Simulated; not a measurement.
Records of electronic-structure calculations.

**Lattice dynamics of (SiC)1(AlN)2 [001] superlattice, started as zinc blende**

The structure is orthorhombic, space group Imm2 (No. 44). Conventional cell: a = 3.071 Å, b = 3.073 Å, c = 13.014 Å, α = 90.00°, β = 90.00°, γ = 90.00°. Nearest to Al lie 2 N at 1.91 Å and 2 C at 1.94 Å. Al has 4 N at 1.85 to 1.90 Å nearest. C has 2 Si at 1.81 Å and 2 Al at 1.94 Å nearest. N has 4 Al at 1.85 to 1.91 Å nearest. Nearest to N lie 2 Si at 1.87 Å and 2 Al at 1.90 Å. Si has 2 C at 1.81 Å and 2 N at 1.87 Å nearest. Farther neighbours and most contacts between anions are not listed.

```
Al C N Si
1.0
     2.17118    2.17118    0.00000
    -2.17304    2.17304    0.00000
     2.17211   -0.00093    6.50713
Al C N Si
2 1 2 1
Direct
  0.33359 0.66641 0.33282
  0.66641 0.33359 0.66719
  0.42517 0.07483 0.14966
  0.74596 0.75404 0.50809
  0.08031 0.41969 0.83939
  0.99857 0.00143 0.00286
```

* method: DFT LDA, scalar-relativistic, plane waves, PAW
* program: unnamed code
* settings of one run: cutoff 420 eV, 8×8×8 k-mesh, fixed occupations
* cost: 4 runs, 3.7 min in all on 8 threads of Intel Xeon 6975P-C (Granite Rapids), shared host (the runs of this entry)
* notes: The structure was built from a prototype and need not be the compound’s stable phase. The program’s warnings: field response mesh resolution and symmetry narrowed by fft grid. With the field response the log warns that the k mesh is coarse for the force constants too, so the frequencies may not be converged. The starting cell was built on a prototype and not taken from a measurement, so the phase need not exist. With the macroscopic field of the longitudinal modes the top of the zone-centre spectrum lies at 990 cm⁻¹, against 893 cm⁻¹ without it. Averaged over orientations, the strongest Raman line at 532 nm and 300 K is at 795 cm⁻¹, among the modes without the field; their longitudinal partners can be Raman active too. The tensors are the static, non-resonant ones, while 532 nm light (2.33 eV) lies above the computed gap. These are harmonic frequencies at zero temperature: anharmonic shifts, linewidths and thermal expansion are left out.
* space group after relaxation (within 0.01 Å): Imm2
* volume per atom: 10.2 Å³
* gap on the k-mesh: 0.821 eV
* highest optical mode at the zone centre (no LO-TO term): 893 cm⁻¹
* top of the zone-centre spectrum with the field: 990 cm⁻¹
* lowest optical zone-centre mode: 277 cm⁻¹
* mean high-frequency dielectric constant: 5.43
* mean static dielectric constant: 9.86
* largest Born charge (third of the trace): 2.96 e
* imaginary modes at Γ (the only wavevector solved): none

The structure is stable against zone-centre distortions, since no mode there is imaginary; other wavevectors were not solved, so zone-boundary instabilities are untested. Without the field, the optical modes at Γ span 277 to 893 cm⁻¹.

[Logs are printed without paths, hosts, clocks, repeated set-up lines and the standing remarks that a program may print on its own settings, such as how far it seeks lower states.]

[Hosts, paths, dates, database ids (printed as entryN), source tags and the programs' standing remarks are cut or masked in the printed files.]
